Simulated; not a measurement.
**What Hf (model cell, started as body-centred cubic) distorts into**

Aim: this structure of Hf (model cell, started as body-centred cubic) is to be tested for unstable modes, and one is followed downhill.

Method: DFT LDA, scalar-relativistic, plane waves, PAW; PAW set soft_1.

This is not the structure that Hf takes at ambient pressure and room temperature (hexagonal, No. 194); it is a model or a phase of other conditions.

### Step 1. Set-up

Symmetry: Im-3m, No. 229, cubic system. The conventional cell has a = 3.442 Å, b = 3.442 Å, c = 3.442 Å, α = 90.00°, β = 90.00°, γ = 90.00°. Nearest to Hf lie 8 Hf at 2.98 Å.

### Step 2. Response at finite wavevector

The cell comes from relaxations at this level that are not shown. Stability and thermal properties need the whole zone. Linear response on a 4×4×4 q mesh gives force constants as far as a supercell of that size would.

Input file input.yaml:

```yaml
crystal:
  lattice:
    - [-1.7209589871, 1.7209589871, 1.7209589871]
    - [1.7209589871, -1.7209589871, 1.7209589871]
    - [1.7209589871, 1.7209589871, -1.7209589871]
  atoms:
    - { symbol: Hf, position: [0.0, 0.0, 0.0] }
kpoints:
  mp_grid: { grid: [16, 16, 16] }
hamiltonian:
  xc: lda
  pseudopotentials: { kind: paw, paw: { folder: soft_1 }, xc_functional: pbe }
scf:
  occupations: { method: methfessel_paxton, width: 0.2 }
output:
  eigenvalues: true
phonons:
  method: dfpt
  qmesh: [4, 4, 4]
  temperatures: { t_max: 1000, t_step: 50 }
  qpath:
    path:
      - [[0.0, 0.0, 0.0], [0.5, -0.5, 0.5], [0.0, 0.0, 0.5], [0.0, 0.0, 0.0], [0.25, 0.25, 0.25], [0.5, -0.5, 0.5]]
      - [[0.25, 0.25, 0.25], [0.0, 0.0, 0.5]]
    npoints: 10
```

Run with:

```sh
$ dft run input.yaml --threads 4 --pin off --max-ram 16384MiB --backend cpu --events-out ev --progress --plain --runs-dir out
```

Numbers of over 12 decimals in the logs are rounded to 6 here.

Output:

```text
Engine: dft, x86_64-unknown-linux-gnu
Pseudopotentials: kind: paw
Pseudopotential: Hf, paw, valence charge 26, recommended cutoff 420 eV (normal), soft_1/Hf.paw
Functional definition: SPW92
  exchange = slater_x
  correlation = pw_c
Crystal: 1 atoms, lattice volume = 20.388 Å³
Basis set: ecut = 420 eV, 381 PW (Γ), exchange–correlation on 40×40×40 points (8 copies of the dense FFT grid, shifted against one another)
Bands: 17, of which v1, the nominal top of the filled ones, is band 13 counted from 1 (12 counted from 0)
Symmetry: 48 space group operations
k-points: 145 of 4096
Non-local potential: Hf, projectors of the file, l = 0: 3, l = 1: 2, l = 2: 2, l = 3: 3
PAW form: soft (Blöchl's): semilocal exchange-correlation on the pseudo side does not see the compensation charge
PAW frozen core: Hf, regenerated for the run's functional, and the local potential with it (the file was generated under x = pbe(κ = 0.804, μ = 0.219515), c = pbe(β = 0.066725))
PAW one-centre angular grid: Hf, 590 points (default); XC on 64 Gauss nodes
Initial density: superposition of atomic densities (chi_scale 0.1, normalization cell)
Initial wavefunctions: pseudopotential atomic-orbital guess
Functional: x = slater, c = lda
SCF iter   1: F=—  HF=-15477.433066 eV  |F-HF|=—  |Δ(HF+E_count)|=         —  Δρ=2.84e-2  dr2=2.04e-1  ethr=3.10e-3  ⟨swp⟩=5.4  Hψ=11449  notcnv=0
preconditioner: auto → Kerker (q_TF=auto, 2.841 Å⁻¹)  [metal: Δε(μ)=0.018 eV  Ē_g=18.051 eV  σ=0.200 eV  W_gap=0.07  n_scr=12 (ndim 8)  ℏωp=40.3 eV  f_vac=0.000  D(μ)=1.48/eV (n_scr^D=12)]
SCF iter   2: F=—  HF=-15477.380147 eV  |F-HF|=—  |Δ(HF+E_count)|=   5.29e-2  S|Δr|=    0.00e0  Δρ=1.64e-2  dr2=7.11e-2  ethr=7.85e-4  ⟨swp⟩=2.5  Hψ=4850  notcnv=0
SCF iter   3: F=—  HF=-15477.359395 eV  |F-HF|=—  |Δ(HF+E_count)|=   2.08e-2  S|Δr|=    0.00e0  Δρ=7.29e-3  dr2=1.33e-2  ethr=2.73e-4  ⟨swp⟩=2.0  Hψ=3993  notcnv=0  defer=7
SCF iter   4: F=—  HF=-15477.347693 eV  |F-HF|=—  |Δ(HF+E_count)|=   1.17e-2  S|Δr|=    0.00e0  Δρ=2.93e-3  dr2=8.07e-4  ethr=5.12e-5  ⟨swp⟩=2.1  Hψ=4401  notcnv=0  defer=9
SCF iter   5: F=—  HF=-15477.348276 eV  |F-HF|=—  |Δ(HF+E_count)|=   5.83e-4  S|Δr|=    0.00e0  Δρ=5.37e-4  dr2=6.43e-5  ethr=3.10e-6  ⟨swp⟩=2.7  Hψ=4088  notcnv=0  defer=9
SCF iter   6: F=—  HF=-15477.348329 eV  |F-HF|=—  |Δ(HF+E_count)|=   5.30e-5  S|Δr|=    0.00e0  Δρ=9.66e-5  dr2=9.64e-7  ethr=2.47e-7  ⟨swp⟩=2.4  Hψ=4471  notcnv=0  defer=9
SCF iter   7: F=—  HF=-15477.348328 eV  |F-HF|=—  |Δ(HF+E_count)|=   1.73e-6  S|Δr|=    0.00e0  Δρ=1.83e-5  dr2=4.18e-8  ethr=3.71e-9  ⟨swp⟩=3.3  Hψ=5010  notcnv=0  defer=9
SCF iter   8: F=—  HF=-15477.348328 eV  |F-HF|=—  |Δ(HF+E_count)|=   1.35e-8  S|Δr|=    0.00e0  Δρ=2.90e-6  dr2=1.12e-9  ethr=1.61e-10  ⟨swp⟩=2.6  Hψ=4306  notcnv=0  defer=9
SCF iter   9: F=—  HF=-15477.348328 eV  |F-HF|=—  |Δ(HF+E_count)|=  1.31e-10  S|Δr|=    0.00e0  Δρ=4.37e-7  dr2=1.99e-11  ethr=4.33e-12  ⟨swp⟩=2.6  Hψ=4387  notcnv=0  defer=9
SCF iter  10: F=-15477.348328 eV  HF=-15477.348328 eV  |F-HF|=7.28e-12  |Δ(HF+E_count)|=  1.09e-11  S|Δr|=    0.00e0  Δρ=3.23e-8  dr2=9.13e-14  ethr=1.00e-12  ⟨swp⟩=8.4  Hψ=15013  notcnv=0
SCF 1 converged in 10 iterations: F = -15477.348328 eV  dr2 = 9.13e-14
  greatest PAW one-centre occupation: 0.998 electrons in one spin orbital (limit 2), on the Hf atom at site 0 (counted from 0), in its partial waves of l = 3
NSCF: frozen V_eff on 145 k-points
NSCF: frozen V_eff on 349 k-points
DFPT response loops at q = (0, 0, 0) (fractional): preconditioner auto → Kerker (q_TF=auto, 2.841 Å⁻¹) (partly filled bands, converged f_vac=0.000); β = 1.00, the filter's whole step (`scf.mixing.beta` (0.50) is not read by the response loops under this deck's `scf.mixing.preconditioner`; to damp them name `kerker` or `kerker_dos`, under which they read `scf.mixing.beta`, and type it under 1.00, their step now; both keys bind the ground state too); Broyden in place of MSR1
NSCF: frozen V_eff on 4352 k-points
DFPT response loops at q = (0, 0, 0.25) (fractional): mixed as the last ones told, above
NSCF: frozen V_eff on 2196 k-points
DFPT response loops at q = (0, 0, -0.5) (fractional): mixed as the last ones told, above
NSCF: frozen V_eff on 8192 k-points
DFPT response loops at q = (0, 0.25, 0.25) (fractional): mixed as the last ones told, above
NSCF: frozen V_eff on 1178 k-points
DFPT response loops at q = (0.25, 0.25, 0.25) (fractional): mixed as the last ones told, above
NSCF: frozen V_eff on 2320 k-points
DFPT response loops at q = (0.25, 0.25, -0.25) (fractional): mixed as the last ones told, above
NSCF: frozen V_eff on 4352 k-points
DFPT response loops at q = (0.25, -0.5, -0.5) (fractional): mixed as the last ones told, above
NSCF: frozen V_eff on 698 k-points
DFPT response loops at q = (-0.5, -0.5, -0.5) (fractional): mixed as the last ones told, above
SCF converged after 10 iterations
Stability not checked: this state was not tested for a lower state beside it, because cold or Methfessel-Paxton smearing, or corrected tetrahedra, fill the levels in a way that the test cannot read (fill_not_monotonic; see scf.lower_state_search)
Free energy (F): -15477.348328 eV
Harris-Foulkes:  -15477.348328 eV  (|F-HF|=7.28e-12)
Internal energy: -15477.349396 eV  (E = F + TS)
E sigma→0 (E₀):  -15477.348595 eV
Entropy (-TS):   0.001069 eV (1.069 meV/atom)
Fermi energy:    19.397408 eV
--- Per-component energies (eV) ---
  E_band       = 37.010495
  E_kinetic    = 413.887570
  E_local      = -6073.080913  (includes V_loc(G=0)·N_el)
  E_nonlocal   = 70.898861
  E_hartree    = 2973.790743
  E_xc         = -265.791769
  E_vxc        = -256.763062  (∫ρ·V_xc dr)
  E_paw        = -7453.414905  (= ΣΔE_a)
  E_vpaw       = -65.513557  (= ΣTr[D̂ρ^β])
  E_aug_tail   = 0.000116  (compensation charges beyond the density's cutoff)
  E_ewald      = -5146.096187
  E_core_change = 2.457088  (= ΣΔE_core)
  E_smearing   = 0.001069  (= −TS)
  E_closure    = 0.000000  (closes the sum)
  Σ components = -15477.348328   (vs F -15477.348328, Δ=0.00e0)
--- Band table (eV; the first three rows and the last of 145) ---
  k-point 0: bands = [... 9 lower, 8.1890, 8.2306, 12.1038, 20.8955, 20.8955, 20.8955, 23.9650, 23.9650]
  k-point 1: bands = [... 9 lower, 8.1881, 8.2270, 12.2665, 20.7823, 20.8568, 21.0579, 23.7755, 23.9635]
  k-point 2: bands = [... 9 lower, 8.1856, 8.2184, 12.7341, 20.4786, 20.6877, 21.5387, 23.4317, 23.9724]
  k-point 144: bands = [... 9 lower, 8.2015, 8.2015, 16.4027, 16.4027, 26.8061, 26.8061, 26.8061, 27.4646]
--- Phonons (Γ-DFPT): 1 representative perturbation + reference (Σ response iterations 3) ---
  ASR residual: 3.783e-6 → 0.000e0 eV/Å²; symmetrization residual: 3.032e-11 eV/Å²
  ASR residual per site (eV/Å²): 3.78e-6
  Γ frequencies (cm⁻¹): 0.00 0.00 0.00
--- Phonons (arbitrary-q DFPT): 8 irreducible q on the 4×4×4 mesh ---
  q = [0.0000, 0.0000, 0.0000] (star 1, of the zone-centre solve; hermiticity 3.83e-7, symmetrization 8.01e-6): -0.00 -0.00 -0.00
  q = [0.0000, 0.0000, 0.2500] (star 12, 2 solved perturbations in 3336 linear systems a pass and spin channel, the states on 2176 of 4096 k-point pairs; hermiticity 5.88e-9, symmetrization 5.59e-9): -42.43 54.65 96.22
  q = [0.0000, 0.0000, -0.5000] (star 6, 2 solved perturbations in 1719 linear systems a pass and spin channel, the states on 1098 of 4096 k-point pairs; hermiticity 5.41e-8, symmetrization 1.27e-8): -83.00 86.39 93.13
  q = [0.0000, 0.2500, 0.2500] (star 24, 2 solved perturbations in 6272 linear systems a pass and spin channel, the states on 4096 of 4096 k-point pairs; hermiticity 7.47e-7, symmetrization 1.96e-12): -51.80 59.21 111.94
  q = [0.2500, 0.2500, 0.2500] (star 2, 1 solved perturbation on 589 of 4096 k-point pairs; hermiticity 2.72e-7, symmetrization 1.36e-7): -9.47 -9.47 -9.47
  q = [0.2500, 0.2500, -0.2500] (star 6, 2 solved perturbations in 1808 linear systems a pass and spin channel, the states on 1160 of 4096 k-point pairs; hermiticity 9.66e-8, symmetrization 4.97e-8): 74.42 90.01 90.01
  q = [0.2500, -0.5000, -0.5000] (star 12, 2 solved perturbations in 3336 linear systems a pass and spin channel, the states on 2176 of 4096 k-point pairs; hermiticity 2.90e-8, symmetrization 2.50e-8): 97.38 117.37 120.53
  q = [-0.5000, -0.5000, -0.5000] (star 1, 1 solved perturbation on 349 of 4096 k-point pairs; hermiticity 2.72e-8, symmetrization 1.36e-8): 140.32 140.32 140.32
  sum rule: each row above includes the acoustic sum rule's correction from the zone centre's row sums; it moved no ω² by more than (0.08 cm⁻¹)²
  mesh force constants: q→R imaginary residual 0.00e0; ASR residual 3.783e-6 → 0.000e0 eV/Å²; symmetrization residual 2.220e-15 eV/Å²
  interpolated dispersion: 62 rows × 3 modes
  density of states and harmonic sums: on the 28×28×28 q-mesh, interpolated from the force constants of a 4×4×4 supercell (no non-analytic term)
  largest difference from the sums on the solved wave vectors: F 4.93e-2 eV, S 6.19e-5 and C_V 1.28e-5 eV/K
  zero-point energy: 0.012657 eV/cell   skipped modes (ω ≤ 0): 399, of them read as no rigid motion or as one in doubt: 396 (6.500e-1 modes/cell left out, lowest -83.13 cm⁻¹)   left out of the sums: 2.17e-1 of the cell's modes: C_V's classical limit lies that fraction below 3 k_B per atom; for a crystal, a wire or a layer, F and S can be off by more, and a phonons.interpolated_qmesh denser along its periods is the remedy for the sampling
```

The job ended after 2.8 min (4 threads of Intel Xeon Platinum 8259CL at 2.50GHz (Skylake/Cascade Lake), shared host; peak memory 3.8 GiB; 10 min of CPU time).

The column dr2 measures how far the density is from self-consistency, as an energy; F and HF (Harris–Foulkes) agree once it is small.

This step gave:

- volume per atom: 20.39 Å³
- gap on the k-mesh: 0 eV
- sum-rule residual before enforcement: 3.78e-6 eV/Å²
- lowest frequency on the path: -83.18 cm⁻¹
- highest frequency on the path or at a solved wavevector: 140.3 cm⁻¹
- lowest mode on the q mesh (acoustic modes at Γ apart): -83 cm⁻¹

Frequencies (cm⁻¹) solved at each irreducible wavevector; negative means imaginary. Frequencies by wavevector, by row:

| q in reciprocal lattice units | star | mode 1 | mode 2 | mode 3 |
| --- | --- | --- | --- | --- |
| 0 0 0 | 1 | 0 | 0 | 0 |
| 0 0 0.25 | 12 | -42.4 | 54.6 | 96.2 |
| 0 0 -0.5 | 6 | -83 | 86.4 | 93.1 |
| 0 0.25 0.25 | 24 | -51.8 | 59.2 | 111.9 |
| 0.25 0.25 0.25 | 2 | -9.5 | -9.5 | -9.5 |
| 0.25 0.25 -0.25 | 6 | 74.4 | 90 | 90 |
| 0.25 -0.5 -0.5 | 12 | 97.4 | 117.4 | 120.5 |
| -0.5 -0.5 -0.5 | 1 | 140.3 | 140.3 | 140.3 |

Interpolated from a 4×4×4 q mesh. Phonon branches along the path, in cm⁻¹:

| point | branch 1 | branch 2 | branch 3 |
| --- | --- | --- | --- |
| Γ | 0 | 0 | 0 |
| halfway | 74 | 90 | 90 |
| H | 140 | 140 | 140 |
| halfway | 97 | 117 | 120 |
| N | -83 | 86 | 93 |
| halfway | -42 | 55 | 96 |
| Γ | 0 | 0 | 0 |
| halfway | -40 | -40 | 120 |
| P | -10 | -10 | -10 |
| halfway | 76 | 110 | 110 |
| H | 140 | 140 | 140 |
| jump to P | -10 | -10 | -10 |
| halfway | -80 | 68 | 89 |
| N | -83 | 86 | 93 |

The phonon branches as a text plot (rows in cm⁻¹):

```
    136 |         ******                                ***
    126 |        **    **                   *          *
    117 |               ***                * *        **
    108 |       **        *               *          *
     98 |                * ** ****            *     * *
     89 |     ***          ****   *      *                    ***
     80 |                      *                   * *       ***
     70 |    ***          *     *  *           *  *         *
     61 |   *                           *                    *
     52 |  **                    *  *
     43 |                         *              *         **
     33 | **                       *   *            *
     24 |                           **
     15 | *                          *                     *
      5 |                              **
     -4 |*                           **
    -13 |                           *    *      *
    -23 |                          *      *
    -32 |                         *
    -41 |                        *         *   *           *
    -51 |                                   ***    *
    -60 |                  *                     **
    -69 |                       *                           *
    -79 |                   ****                             ****
         Γ           H       N        Γ         P        H|P    N
```

Symmetry leaves 8 wavevectors to solve. The lowest mode among them, the acoustic zeros apart, lies at q = (0, 0, -0.5) and is imaginary, 83.0i cm⁻¹, so the energy falls along it.

### Step 3. The mode frozen in, largest atomic shift 0 Å

The mode followed lies at q = (0, 0, -0.5) with frequency 83.0i cm⁻¹, the softest among the wavevectors solved. At small amplitude the distorted cell has space group no. 63 by a symmetry search on the positions. The undistorted cell that holds it gives the zero of energy on the same k mesh.

System of this step: Hf (model cell, started as body-centred cubic). It takes space group Im-3m (No. 229, cubic). The conventional cell has a = 3.442 Å, b = 3.442 Å, c = 3.442 Å, α = 90.00°, β = 90.00°, γ = 90.00°. Nearest to Hf lie 8 Hf at 2.98 Å.

input.yaml, the sections that differ from step 2:

```yaml
crystal:
  lattice:
    - [-1.7209589871, 1.7209589871, 1.7209589871]
    - [1.7209589871, -1.7209589871, 1.7209589871]
    - [3.4419179742, 3.4419179742, 0.0]
  atoms:
    - { symbol: Hf, position: [0.0, 0.0, 0.0] }
    - { symbol: Hf, position: [0.5, 0.5, 0.5] }
kpoints:
  mp_grid: { grid: [14, 14, 10] }
output:
  forces: true
  stress: true
  eigenvalues: true
# hamiltonian, scf: as in step 2
# phonons: removed
```

Output:

```text
[...]
Crystal: 2 atoms, lattice volume = 40.776 Å³
Basis set: ecut = 420 eV, 773 PW (Γ)
Bands: 32, of which v1, the nominal top of the filled ones, is band 26 counted from 1 (25 counted from 0)
Symmetry: 16 space group operations
[...]
k-points: 342 of 1960
[...]
k-point 0: bands = [... 22 lower, 12.1038, 15.7188, 18.6687, 20.8951, 20.8953, 20.8960, 20.9809, 23.8322, ... 2 higher]
  k-point 1: bands = [... 22 lower, 12.2083, 15.6992, 18.7113, 20.7599, 20.8228, 20.8718, 20.9992, 23.8385, ... 2 higher]
  k-point 2: bands = [... 22 lower, 12.5135, 15.6073, 18.8372, 20.2898, 20.6187, 20.7772, 21.3088, 23.5614, ... 2 higher]
  k-point 341: bands = [... 22 lower, 17.1555, 17.1555, 18.1165, 18.1165, 21.1516, 21.1516, 21.5588, 21.5588, ... 2 higher]
[key lines of the parts left out:]
SCF converged after 8 iterations
Free energy (F): -30954.695554 eV
Fermi energy:    19.385810 eV
P = ⅓ Tr σ = 0.0269 GPa (0.269 kbar)
```

It took 6.7 s on 4 threads; peak memory 0.64 GiB.

Numbers from this step:

```
pressure                         : 0.02694 GPa
energy from the undistorted cell : 0 meV/atom
```

The run ends at a pressure of 0.03 GPa.

### Step 4. The mode frozen in, largest atomic shift 0.32 Å

The atoms are moved along the unstable eigenvector, the largest shift by 0.32 Å, with the cell fixed.

input.yaml: that of step 3 with these lines changed.

```diff
@@ -6,4 +6,4 @@
   atoms:
-    - { symbol: Hf, position: [0.0, 0.0, 0.0] }
-    - { symbol: Hf, position: [0.5, 0.5, 0.5] }
+    - { symbol: Hf, position: [-0.0657407212, 0.0657407212, 0.0] }
+    - { symbol: Hf, position: [0.5657407212, 0.4342592788, 0.5] }
 kpoints:
```

Output:

```text
[...]
Crystal: 2 atoms, lattice volume = 40.776 Å³
Basis set: ecut = 420 eV, 773 PW (Γ)
Bands: 32, of which v1, the nominal top of the filled ones, is band 26 counted from 1 (25 counted from 0)
Symmetry: 8 space group operations
[...]
k-points: 342 of 1960
[...]
k-point 0: bands = [... 22 lower, 12.1125, 15.7495, 18.9303, 20.3985, 20.9959, 21.3291, 21.6626, 22.9952, ... 2 higher]
  k-point 1: bands = [... 22 lower, 12.2177, 15.7269, 18.9248, 20.3176, 20.7971, 21.2373, 21.7962, 22.7672, ... 2 higher]
  k-point 2: bands = [... 22 lower, 12.5252, 15.6288, 18.9267, 20.1034, 20.3448, 20.9761, 22.1718, 22.5478, ... 2 higher]
  k-point 341: bands = [... 22 lower, 16.4534, 16.4534, 18.5850, 18.5850, 21.1504, 21.1504, 22.0709, 22.0709, ... 2 higher]
[key lines of the parts left out:]
SCF converged after 8 iterations
Free energy (F): -30954.832201 eV
Fermi energy:    19.460916 eV
P = ⅓ Tr σ = 1.8763 GPa (18.763 kbar)
```

It took 7.9 s on 4 threads; peak memory 0.65 GiB.

Numbers from this step:

| Item | Value |
| --- | --- |
| pressure | 1.876 GPa |
| energy from the undistorted cell | -68.20 meV/atom |

The energy, extrapolated to zero smearing, is -68.20 meV/atom against the undistorted cell.

The run ends at a pressure of 1.88 GPa, with forces up to 0.16 eV/Å.

### Step 5. Energy along the mode, all amplitudes (two of the runs are shown above)

An imaginary frequency means negative curvature, so the energy should fall and then rise again as anharmonic terms take over.

This step gave:

```
depth at the lowest point sampled  : 68.20 meV/atom
largest atomic shift at that point : 0.32 Å
```

Energy from the parent against largest atomic shift:

| largest atomic shift (Å) | energy from the parent (meV/atom) |
| --- | --- |
| 0.000 | 0 |
| 0.040 | -3.25 |
| 0.080 | -12.4 |
| 0.140 | -34.4 |
| 0.220 | -62.1 |
| 0.320 | -68.2 |
| 0.450 | -3.75 |
| 0.600 | 164 |

Displacement at unit largest shift by atom:

| atom | x (Å) | y (Å) | z (Å) | size |
| --- | --- | --- | --- | --- |
| Hf1 | 0.707 | -0.707 | 0.000 | 1.000 |
| Hf2 | -0.707 | 0.707 | 0.000 | 1.000 |

The lowest of the steps tried is at 0.32 Å, 68.2 meV/atom below the parent; the bottom of the well need not coincide with a step.

(Continued in part 2 of 2.)

[Logs are printed without paths, hosts, clocks, repeated set-up lines and the standing remarks that a program may print on its own settings, such as how far it seeks lower states.]

[Hosts, paths, dates, database ids (printed as entryN), source tags and the programs' standing remarks are cut or masked in the printed files.]
